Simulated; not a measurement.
## What Cr3PdN (Pm-3m) distorts into

Which phase does Cr3PdN (Pm-3m) fall into along its unstable mode, and how much energy does it gain?

Method: DFT PBEsol, scalar-relativistic, plane waves, PAW; PAW set soft_1.

## 1. Set-up

It takes space group Pm-3m (No. 221, cubic). The conventional cell has a = 3.786 Å, b = 3.786 Å, c = 3.786 Å, α = 90.00°, β = 90.00°, γ = 90.00°. Nearest to Cr lie 2 N at 1.89 Å. Nearest to Pd lie 12 Cr at 2.68 Å. Nearest to N lie 6 Cr at 1.89 Å. Farther neighbours and most contacts between anions are not listed.

As a file:

```cif
data_structure
_symmetry_space_group_name_H-M 'Pm-3m'
_symmetry_Int_Tables_number 221
_cell_length_a 3.7859
_cell_length_b 3.7859
_cell_length_c 3.7859
_cell_angle_alpha 90.000
_cell_angle_beta 90.000
_cell_angle_gamma 90.000
_cell_volume 54.26
loop_
_atom_site_label
_atom_site_type_symbol
_atom_site_symmetry_multiplicity
_atom_site_Wyckoff_symbol
_atom_site_fract_x
_atom_site_fract_y
_atom_site_fract_z
_atom_site_occupancy
Cr1 Cr 3 c 0.50000 0.00000 0.50000 1
Pd1 Pd 1 a 0.00000 0.00000 0.00000 1
N1 N 1 b 0.50000 0.50000 0.50000 1
```

## 2. The dispersion

The cell comes from relaxations at this level that are not shown. Stability and thermal properties need the whole zone. Linear response on a 2×2×2 q mesh gives force constants as far as a supercell of that size would.

The input, input.yaml:

```yaml
crystal:
  lattice:
    - [3.78590862, 0.0, 0.0]
    - [0.0, 3.78590862, 0.0]
    - [0.0, 0.0, 3.78590862]
  atoms:
    - { symbol: Cr, position: [0.5, 0.0, 0.5] }
    - { symbol: Cr, position: [0.0, 0.5, 0.5] }
    - { symbol: Cr, position: [0.5, 0.5, 0.0] }
    - { symbol: Pd, position: [0.0, 0.0, 0.0] }
    - { symbol: "N", position: [0.5, 0.5, 0.5] }
kpoints:
  mp_grid: { grid: [12, 12, 12] }
hamiltonian:
  xc: pbesol
  pseudopotentials: { kind: paw, paw: { folder: soft_1 }, xc_functional: pbe }
scf:
  occupations: { method: methfessel_paxton, width: 0.2 }
output:
  eigenvalues: true
phonons:
  method: dfpt
  qmesh: [2, 2, 2]
  temperatures: { t_max: 1000, t_step: 50 }
  qpath:
    path:
      - [[0.0, 0.0, 0.0], [0.0, 0.5, 0.0], [0.5, 0.5, 0.0], [0.0, 0.0, 0.0], [0.5, 0.5, 0.5], [0.0, 0.5, 0.0]]
      - [[0.5, 0.5, 0.5], [0.5, 0.5, 0.0]]
    npoints: 10
```

Started as:

```sh
dft run input.yaml --threads 4 --pin off --max-ram 10240MiB --backend cpu --events-out ev --progress --plain --runs-dir out
```

Numbers of over 12 decimals in the logs are rounded to 6 here.

The log of the run:

```text
Engine: dft, aarch64-unknown-linux-gnu
Pseudopotentials: kind: paw
Pseudopotential: Cr, paw, valence charge 14, recommended cutoff 420 eV (normal), soft_1/Cr.paw
Pseudopotential: Pd, paw, valence charge 18, recommended cutoff 420 eV (normal), soft_1/Pd.paw
Pseudopotential: N, paw, valence charge 5, recommended cutoff 420 eV (normal), soft_1/N.paw
Functional definition: PBEsol
  exchange = pbesol_x
  correlation = pbesol_c
Crystal: 5 atoms, lattice volume = 54.264 Å³
Basis set: ecut = 420 eV, 1045 PW (Γ), exchange–correlation on 54×54×54 points (8 copies of the dense FFT grid, shifted against one another)
Bands: 39, of which v1, the nominal top of the filled ones, is band 33 counted from 1 (32 counted from 0)
Symmetry: 48 space group operations
k-points: 84 of 1728
Non-local potential: Cr, projectors of the file, l = 0: 3, l = 1: 2, l = 2: 3, l = 3: 1
Non-local potential: Pd, projectors of the file, l = 0: 2, l = 1: 2, l = 2: 2, l = 3: 1
Non-local potential: N, projectors of the file, l = 0: 2, l = 1: 2, l = 2: 1
PAW form: soft (Blöchl's): semilocal exchange-correlation on the pseudo side does not see the compensation charge
PAW frozen core: Cr, regenerated for the run's functional, and the local potential with it (the file was generated under x = pbe(κ = 0.804, μ = 0.219515), c = pbe(β = 0.066725))
PAW frozen core: Pd, regenerated for the run's functional, and the local potential with it (the file was generated under x = pbe(κ = 0.804, μ = 0.219515), c = pbe(β = 0.066725))
PAW frozen core: N, regenerated for the run's functional, and the local potential with it (the file was generated under x = pbe(κ = 0.804, μ = 0.219515), c = pbe(β = 0.066725))
PAW one-centre angular grid: Cr, 590 points (default); XC on 64 Gauss nodes
PAW one-centre angular grid: Pd, 590 points (default); XC on 64 Gauss nodes
PAW one-centre angular grid: N, 110 points (default); XC on 64 Gauss nodes
Initial density: superposition of atomic densities (chi_scale 0.1, normalization cell, long waves kept (reshape's long-wave potential 0.00 eV rms))
Initial wavefunctions: pseudopotential atomic-orbital guess
Functional: x = pbesol(κ = 0.804, μ = 0.123457), c = pbesol(β = 0.046)
SCF iter   1: F=—  HF=-17345.998837 eV  |F-HF|=—  |Δ(HF+E_count)|=         —  Δρ=3.54e-1  dr2=1.13e2  ethr=3.10e-3  ⟨swp⟩=4.0  Hψ=9639  notcnv=0
preconditioner: auto → Kerker (q_TF=auto, 2.812 Å⁻¹)  [metal: Δε(μ)=0.018 eV  Ē_g=6.005 eV  σ=0.200 eV  W_gap=0.08  n_scr=18 (ndim 8)  ℏωp=29.0 eV  f_vac=0.000  D(μ)=3.33/eV (n_scr^D=32)]
SCF iter   2: F=—  HF=-17336.357669 eV  |F-HF|=—  |Δ(HF+E_count)|=    9.64e0  S|Δr|=    0.00e0  Δρ=1.55e-1  dr2=2.39e1  ethr=3.10e-3  ⟨swp⟩=3.0  Hψ=7580  notcnv=0  defer=15
SCF iter   3: F=—  HF=-17334.400038 eV  |F-HF|=—  |Δ(HF+E_count)|=    1.96e0  S|Δr|=    0.00e0  Δρ=4.30e-2  dr2=2.08e0  ethr=3.10e-3  ⟨swp⟩=2.4  Hψ=5586  notcnv=0  defer=10
SCF iter   4: F=—  HF=-17334.191330 eV  |F-HF|=—  |Δ(HF+E_count)|=   2.09e-1  S|Δr|=    0.00e0  Δρ=1.85e-2  dr2=4.07e-1  ethr=3.10e-3  ⟨swp⟩=2.0  Hψ=4291  notcnv=0  defer=7
SCF iter   5: F=—  HF=-17334.129972 eV  |F-HF|=—  |Δ(HF+E_count)|=   6.14e-2  S|Δr|=    0.00e0  Δρ=3.51e-3  dr2=9.35e-3  ethr=6.26e-4  ⟨swp⟩=1.9  Hψ=3723  notcnv=0  defer=9
SCF iter   6: F=—  HF=-17334.129352 eV  |F-HF|=—  |Δ(HF+E_count)|=   6.21e-4  S|Δr|=    0.00e0  Δρ=1.02e-3  dr2=7.03e-4  ethr=1.44e-5  ⟨swp⟩=2.0  Hψ=4707  notcnv=0  defer=6
SCF iter   7: F=—  HF=-17334.129207 eV  |F-HF|=—  |Δ(HF+E_count)|=   1.45e-4  S|Δr|=    0.00e0  Δρ=2.39e-4  dr2=2.44e-5  ethr=1.08e-6  ⟨swp⟩=2.0  Hψ=4471  notcnv=0  defer=6
SCF iter   8: F=—  HF=-17334.129209 eV  |F-HF|=—  |Δ(HF+E_count)|=   2.25e-6  S|Δr|=    0.00e0  Δρ=1.35e-4  dr2=1.05e-5  ethr=3.75e-8  ⟨swp⟩=2.0  Hψ=5938  notcnv=0  defer=6
SCF iter   9: F=—  HF=-17334.129203 eV  |F-HF|=—  |Δ(HF+E_count)|=   5.56e-6  S|Δr|=    0.00e0  Δρ=2.38e-5  dr2=2.87e-7  ethr=1.61e-8  ⟨swp⟩=2.1  Hψ=4194  notcnv=0  defer=6
SCF iter  10: F=—  HF=-17334.129204 eV  |F-HF|=—  |Δ(HF+E_count)|=   7.02e-7  S|Δr|=    0.00e0  Δρ=8.40e-6  dr2=4.93e-8  ethr=4.41e-10  ⟨swp⟩=2.2  Hψ=4394  notcnv=0  defer=6
SCF iter  11: F=—  HF=-17334.129204 eV  |F-HF|=—  |Δ(HF+E_count)|=   4.75e-9  S|Δr|=    0.00e0  Δρ=1.76e-6  dr2=1.58e-9  ethr=7.59e-11  ⟨swp⟩=2.0  Hψ=3721  notcnv=0  defer=6
SCF iter  12: F=—  HF=-17334.129204 eV  |F-HF|=—  |Δ(HF+E_count)|=  2.95e-10  S|Δr|=    0.00e0  Δρ=7.18e-7  dr2=1.52e-10  ethr=2.43e-12  ⟨swp⟩=2.0  Hψ=6011  notcnv=0  defer=6
SCF iter  13: F=-17334.129204 eV  HF=-17334.129204 eV  |F-HF|=3.64e-12  |Δ(HF+E_count)|=  3.64e-11  S|Δr|=    0.00e0  Δρ=1.42e-7  dr2=7.64e-12  ethr=1.00e-12  ⟨swp⟩=4.3  Hψ=14932  notcnv=0
the search or the solves at the SCF's close seem to have found levels that the self-consistency loop had missed (the run counts 1). By its estimate they hold under 1e-12 electrons; where the run keeps them, the occupations were computed again with them
SCF 1 converged in 13 iterations: F = -17334.129204 eV  dr2 = 7.64e-12
  greatest PAW one-centre occupation: 1.001 electrons in one spin orbital (limit 2), on the Cr atom at site 0 (counted from 0), in its partial waves of l = 0
phonons: the bands overlap, so this run is a metal and interpolates without the dipole-dipole term. If the crystal is really an insulator or semiconductor, its LO-TO splitting is missing
NSCF: frozen V_eff on 84 k-points
NSCF: frozen V_eff on 343 k-points
DFPT response loops at q = (0, 0, 0) (fractional): preconditioner auto → Kerker (q_TF=auto, 2.812 Å⁻¹) (partly filled bands, converged f_vac=0.000); β = 1.00, the filter's whole step (`scf.mixing.beta` (0.50) is not read by the response loops under this deck's `scf.mixing.preconditioner`; to damp them name `kerker` or `kerker_dos`, under which they read `scf.mixing.beta`, and type it under 1.00, their step now; both keys bind the ground state too); Broyden in place of MSR1
NSCF: frozen V_eff on 686 k-points
DFPT response loops at q = (0, 0, -0.5) (fractional): mixed as the last ones told, above
NSCF: frozen V_eff on 686 k-points
DFPT response loops at q = (0, -0.5, -0.5) (fractional): mixed as the last ones told, above
NSCF: frozen V_eff on 686 k-points
DFPT response loops at q = (-0.5, -0.5, -0.5) (fractional): mixed as the last ones told, above
SCF converged after 13 iterations
Stability not checked: this state was not tested for a lower state beside it, because cold or Methfessel-Paxton smearing, or corrected tetrahedra, fill the levels in a way that the test cannot read (fill_not_monotonic; see scf.lower_state_search)
Free energy (F): -17334.129204 eV
Harris-Foulkes:  -17334.129204 eV  (|F-HF|=3.64e-12)
Internal energy: -17334.128697 eV  (E = F + TS)
E sigma→0 (E₀):  -17334.129077 eV
Entropy (-TS):   -0.000507 eV (-0.101 meV/atom)
Fermi energy:    19.367504 eV
--- Per-component energies (eV) ---
  E_band       = -562.189600
  E_kinetic    = 1490.510388
  E_local      = -5344.779062  (includes V_loc(G=0)·N_el)
  E_nonlocal   = 536.766408
  E_hartree    = 2350.845371
  E_xc         = -545.325573
  E_vxc        = -695.655189  (∫ρ·V_xc dr)
  E_paw        = -7438.167412  (= ΣΔE_a)
  E_vpaw       = -1250.726338  (= ΣTr[D̂ρ^β])
  E_aug_tail   = 0.003320  (compensation charges beyond the density's cutoff)
  E_ewald      = -8384.792761
  E_core_change = 0.810623  (= ΣΔE_core)
  E_smearing   = -0.000507  (= −TS)
  E_closure    = -0.000000  (closes the sum)
  Σ components = -17334.129204   (vs F -17334.129204, Δ=0.00e0)
--- Band table (eV; the first three rows and the last of 84) ---
  k-point 0: bands = [... 29 lower, 19.1553, 19.1553, 19.9977, 19.9977, 20.6478, 20.6478, 20.6478, 21.0910, ... 2 higher]
  k-point 1: bands = [... 29 lower, 19.1317, 19.1752, 19.9763, 20.0110, 20.5047, 20.5047, 20.6450, 21.0422, ... 2 higher]
  k-point 2: bands = [... 29 lower, 18.9962, 19.2342, 19.9148, 19.9473, 20.1669, 20.1669, 20.6378, 20.9022, ... 2 higher]
  k-point 83: bands = [... 29 lower, 19.3303, 19.3303, 19.3303, 19.7596, 19.7596, 19.7596, 20.6075, 20.6075, ... 2 higher]
--- Phonons (Γ-DFPT): 4 representative perturbations + reference (Σ response iterations 13) ---
  ASR residual: 6.354e-5 → 0.000e0 eV/Å²; symmetrization residual: 1.354e-6 eV/Å²
  ASR residual per site (eV/Å²): 6.35e-5 6.35e-5 6.35e-5 5.31e-5 7.31e-6
  Γ frequencies (cm⁻¹): -70.53 -70.53 -70.53 0.00 0.00 0.00 71.74 71.74 71.74 197.32 197.32 197.32 690.21 690.21 690.21
--- Phonons (arbitrary-q DFPT): 4 irreducible q on the 2×2×2 mesh ---
  q = [0.0000, 0.0000, 0.0000] (star 1, of the zone-centre solve; hermiticity 1.21e-7, symmetrization 8.99e-13): -70.53 -70.53 -70.53 -0.00 0.00 0.00 71.74 71.74 71.74 197.32 197.32 197.32 690.21 690.21 690.21
  q = [0.0000, 0.0000, -0.5000] (star 3, 9 solved perturbations in 2646 linear systems a pass and spin channel, the states on 343 of 1728 k-point pairs; hermiticity 1.41e-7, symmetrization 1.02e-12): 55.80 55.80 75.08 75.08 161.95 161.95 164.33 166.73 176.55 176.55 207.12 330.86 678.58 685.06 685.06
  q = [0.0000, -0.5000, -0.5000] (star 3, 9 solved perturbations in 2646 linear systems a pass and spin channel, the states on 343 of 1728 k-point pairs; hermiticity 1.53e-7, symmetrization 1.62e-13): -70.22 57.84 126.02 126.02 162.44 175.20 181.67 181.67 201.77 201.77 261.08 367.97 679.93 687.90 687.90
  q = [-0.5000, -0.5000, -0.5000] (star 1, 4 solved perturbations in 931 linear systems a pass and spin channel, the states on 343 of 1728 k-point pairs; hermiticity 1.42e-8, symmetrization 2.30e-12): -45.60 -45.60 -45.60 101.51 101.51 101.51 194.50 194.50 194.50 261.08 261.08 373.92 673.79 673.79 673.79
  sum rule: each row above includes the acoustic sum rule's correction from the zone centre's row sums; it moved no ω² by more than (0.58 cm⁻¹)²
  mesh force constants: q→R imaginary residual 4.79e-18; ASR residual 6.354e-5 → 0.000e0 eV/Å²; symmetrization residual 2.132e-14 eV/Å²
  interpolated dispersion: 62 rows × 15 modes
  density of states and harmonic sums: on the 16×16×16 q-mesh, interpolated from the force constants of a 2×2×2 supercell (no non-analytic term)
  largest difference from the sums on the solved wave vectors: F 1.84e-1 eV, S 2.86e-4 and C_V 1.02e-4 eV/K
  zero-point energy: 0.244074 eV/cell   skipped modes (ω ≤ 0): 81, of them read as no rigid motion or as one in doubt: 78 (3.210e-1 modes/cell left out, lowest -70.53 cm⁻¹)   left out of the sums: 2.15e-2 of the cell's modes: C_V's classical limit lies that fraction below 3 k_B per atom; for a crystal, a wire or a layer, F and S can be off by more, and a phonons.interpolated_qmesh denser along its periods is the remedy for the sampling
```

Elapsed: 9.9 min, on 4 threads of Arm Neoverse V1, shared host; peak memory 2.3 GiB; 38 min of CPU time.

Reading the cycles: dr2 is the Hartree energy of the density residual (eV), the measure of convergence; HF is the Harris–Foulkes estimate of the energy, which meets the free energy F at convergence.

This run has no spin polarisation, although Cr can carry a moment.

Numbers from this step:

```yaml
volume_per_atom: 10.85 Å³
gap_on_the_k_mesh: 0 eV
sum_rule_residual_before_enforcement: 6.35e-5 eV/Å²
lowest_frequency_on_the_path: -70.53 cm⁻¹
point_group: m-3m
highest_frequency_on_the_path_or_at_a_solved_wavevector: 690.2 cm⁻¹
highest_optical_mode_at_the_zone_centre_no_lo_to_term: 690.2 cm⁻¹
lowest_optical_zone_centre_mode: -70.53 cm⁻¹
lowest_mode_on_the_q_mesh_acoustic_modes_at_gamma_apart: -70.53 cm⁻¹
```

Frequencies (cm⁻¹) solved at each irreducible wavevector; negative means imaginary. Frequencies by wavevector, by row:

| q in reciprocal lattice units | star | mode 1 | mode 2 | mode 3 | mode 4 | mode 13 | mode 14 | mode 15 |
| --- | --- | --- | --- | --- | --- | --- | --- | --- |
| 0 0 0 | 1 | -70.5 | -70.5 | -70.5 | 0 | 690.2 | 690.2 | 690.2 |
| 0 0 -0.5 | 3 | 55.8 | 55.8 | 75.1 | 75.1 | 678.6 | 685.1 | 685.1 |
| 0 -0.5 -0.5 | 3 | -70.2 | 57.8 | 126 | 126 | 679.9 | 687.9 | 687.9 |
| -0.5 -0.5 -0.5 | 1 | -45.6 | -45.6 | -45.6 | 101.5 | 673.8 | 673.8 | 673.8 |

Interpolated from a 2×2×2 q mesh, rough between the solved points. The phonon branches at the labelled points (cm⁻¹):

```
    point  branch 1  branch 2  branch 3  branch 4  branch 12  branch 13  branch 14  branch 15
        Γ       -70       -70       -70         0        197        690        690        690
  halfway        31        31        68        68        238        685        688        688
        X        56        56        75        75        331        679        685        685
  halfway        39        62       125       136        337        682        683        686
        M       -70        58       126       126        368        680        688        688
  halfway        50        63       108       110        264        684        685        687
        Γ       -70       -70       -70         0        197        690        690        690
  halfway        72        72       143       148        281        681        681        686
        R       -46       -46       -46       102        374        674        674        674
  halfway        42       111       112       146        338        678        682        682
        X        56        56        75        75        331        679        685        685
jump to R       -46       -46       -46       102        374        674        674        674
  halfway       -54        86        86       143        362        675        681        681
        M       -70        58       126       126        368        680        688        688
```

Symmetry leaves 4 wavevectors to solve. The lowest mode among them, the acoustic zeros apart, lies at Γ and is imaginary, 70.5i cm⁻¹, so the energy falls along it.

## 3. The mode frozen in, largest atomic shift 0 Å

The mode followed lies at Γ with frequency 70.5i cm⁻¹ and is 3-fold degenerate, the softest among the wavevectors solved. At small amplitude the distorted cell has space group no. 115 by a symmetry search on the positions. The undistorted cell that holds it gives the zero of energy on the same k mesh.

input.yaml, the sections that differ from step 2:

```yaml
output:
  forces: true
  stress: true
  eigenvalues: true
# crystal, kpoints, hamiltonian, scf: as in step 2
# phonons: removed
```

The log of the run:

```text
[...]
Crystal: 5 atoms, lattice volume = 54.264 Å³
Basis set: ecut = 420 eV, 1045 PW (Γ), exchange–correlation on 54×54×54 points (8 copies of the dense FFT grid, shifted against one another)
Bands: 39, of which v1, the nominal top of the filled ones, is band 33 counted from 1 (32 counted from 0)
Symmetry: 48 space group operations
[...]
k-points: 84 of 1728
[...]
k-point 0: bands = [... 29 lower, 19.1553, 19.1553, 19.9977, 19.9977, 20.6478, 20.6478, 20.6478, 21.0911, ... 2 higher]
  k-point 1: bands = [... 29 lower, 19.1317, 19.1752, 19.9763, 20.0110, 20.5047, 20.5047, 20.6450, 21.0422, ... 2 higher]
  k-point 2: bands = [... 29 lower, 18.9962, 19.2342, 19.9148, 19.9473, 20.1669, 20.1669, 20.6378, 20.9023, ... 2 higher]
  k-point 83: bands = [... 29 lower, 19.3303, 19.3303, 19.3303, 19.7596, 19.7596, 19.7596, 20.6075, 20.6075, ... 2 higher]
[key lines of the parts left out:]
SCF converged after 10 iterations
Free energy (F): -17334.129204 eV
Fermi energy:    19.367520 eV
P = ⅓ Tr σ = -0.0076 GPa (-0.076 kbar)
```

Elapsed: 3.2 s, on 4 threads; peak memory 0.45 GiB; 12 s of CPU time.

This run has no spin polarisation although its electron count is odd.

Numbers from this step:

- pressure: -0.007572 GPa
- energy from the undistorted cell: 0 meV/atom

## 4. The mode frozen in, largest atomic shift 0.08 Å

The atoms are moved along the unstable eigenvector, the largest shift by 0.08 Å, with the cell fixed.

input.yaml, the sections that differ from step 3:

```yaml
crystal:
  lattice:
    - [3.78590862, 0.0, 0.0]
    - [0.0, 3.78590862, 0.0]
    - [0.0, 0.0, 3.78590862]
  atoms:
    - { symbol: Cr, position: [0.5, 0.0, 0.5] }
    - { symbol: Cr, position: [0.0, 0.5211309907, 0.5] }
    - { symbol: Cr, position: [0.5, 0.4788690093, 0.0] }
    - { symbol: Pd, position: [0.0, 0.0, 0.0] }
    - { symbol: "N", position: [0.5, 0.5, 0.5] }
# kpoints, hamiltonian, scf, output: as in step 3
```

The log of the run:

```text
[...]
Crystal: 5 atoms, lattice volume = 54.264 Å³
Basis set: ecut = 420 eV, 1045 PW (Γ), exchange–correlation on 54×54×54 points (8 copies of the dense FFT grid, shifted against one another)
Bands: 39, of which v1, the nominal top of the filled ones, is band 33 counted from 1 (32 counted from 0)
Symmetry: 8 space group operations
[...]
k-points: 196 of 1728 (time reversal used)
[...]
k-point 0: bands = [... 29 lower, 19.1305, 19.1918, 20.0220, 20.0521, 20.6377, 20.6377, 20.6539, 21.0634, ... 2 higher]
  k-point 1: bands = [... 29 lower, 19.1098, 19.2036, 20.0045, 20.0546, 20.4900, 20.4905, 20.6530, 21.0252, ... 2 higher]
  k-point 2: bands = [... 29 lower, 18.9757, 19.2514, 19.9359, 19.9705, 20.1534, 20.1665, 20.6438, 20.9021, ... 2 higher]
  k-point 195: bands = [... 29 lower, 19.2928, 19.3063, 19.3063, 19.7605, 19.7978, 19.7978, 20.6191, 20.6352, ... 2 higher]
[key lines of the parts left out:]
SCF converged after 11 iterations
Free energy (F): -17334.131072 eV
Fermi energy:    19.376600 eV
P = ⅓ Tr σ = 0.1556 GPa (1.556 kbar)
```

The job ended after 13 s (4 threads; peak memory 0.56 GiB).

Numbers from this step:

- pressure: 0.1556 GPa
- energy from the undistorted cell: -0.437 meV/atom

The energy, extrapolated to zero smearing, is -0.44 meV/atom against the undistorted cell.

The run ends at a pressure of 0.16 GPa, with forces up to 0.025 eV/Å.

## 5. Energy along the mode, all amplitudes (two of the runs are shown above)

An imaginary frequency means negative curvature, so the energy should fall and then rise again as anharmonic terms take over.

Numbers from this step:

```
depth at the lowest point sampled  : 0.437 meV/atom
largest atomic shift at that point : 0.08 Å
```

Energy from the parent against largest atomic shift:

| largest atomic shift (Å) | energy from the parent (meV/atom) |
| --- | --- |
| 0.0000 | 0 |
| 0.0400 | -0.264 |
| 0.0800 | -0.437 |
| 0.1400 | 3.02 |
| 0.2200 | 24.0 |

Displacement at unit largest shift by atom:

| atom | x (Å) | y (Å) | z (Å) | size |
| --- | --- | --- | --- | --- |
| Cr1 | 0.00 | 0.00 | 0.00 | 0.00 |
| Cr2 | 0.00 | 1.00 | 0.00 | 1.00 |
| Cr3 | 0.00 | -1.00 | 0.00 | 1.00 |
| Pd4 | 0.00 | 0.00 | 0.00 | 0.00 |
| N5 | 0.00 | 0.00 | 0.00 | 0.00 |

The lowest of the steps tried is at 0.08 Å, 0.437 meV/atom below the parent; the bottom of the well need not coincide with a step.

(Continued in part 2 of 2.)

[Logs are printed without paths, hosts, clocks, repeated set-up lines and the standing remarks that a program may print on its own settings, such as how far it seeks lower states.]

[Hosts, paths, dates, database ids (printed as entryN), source tags and the programs' standing remarks are cut or masked in the printed files.]
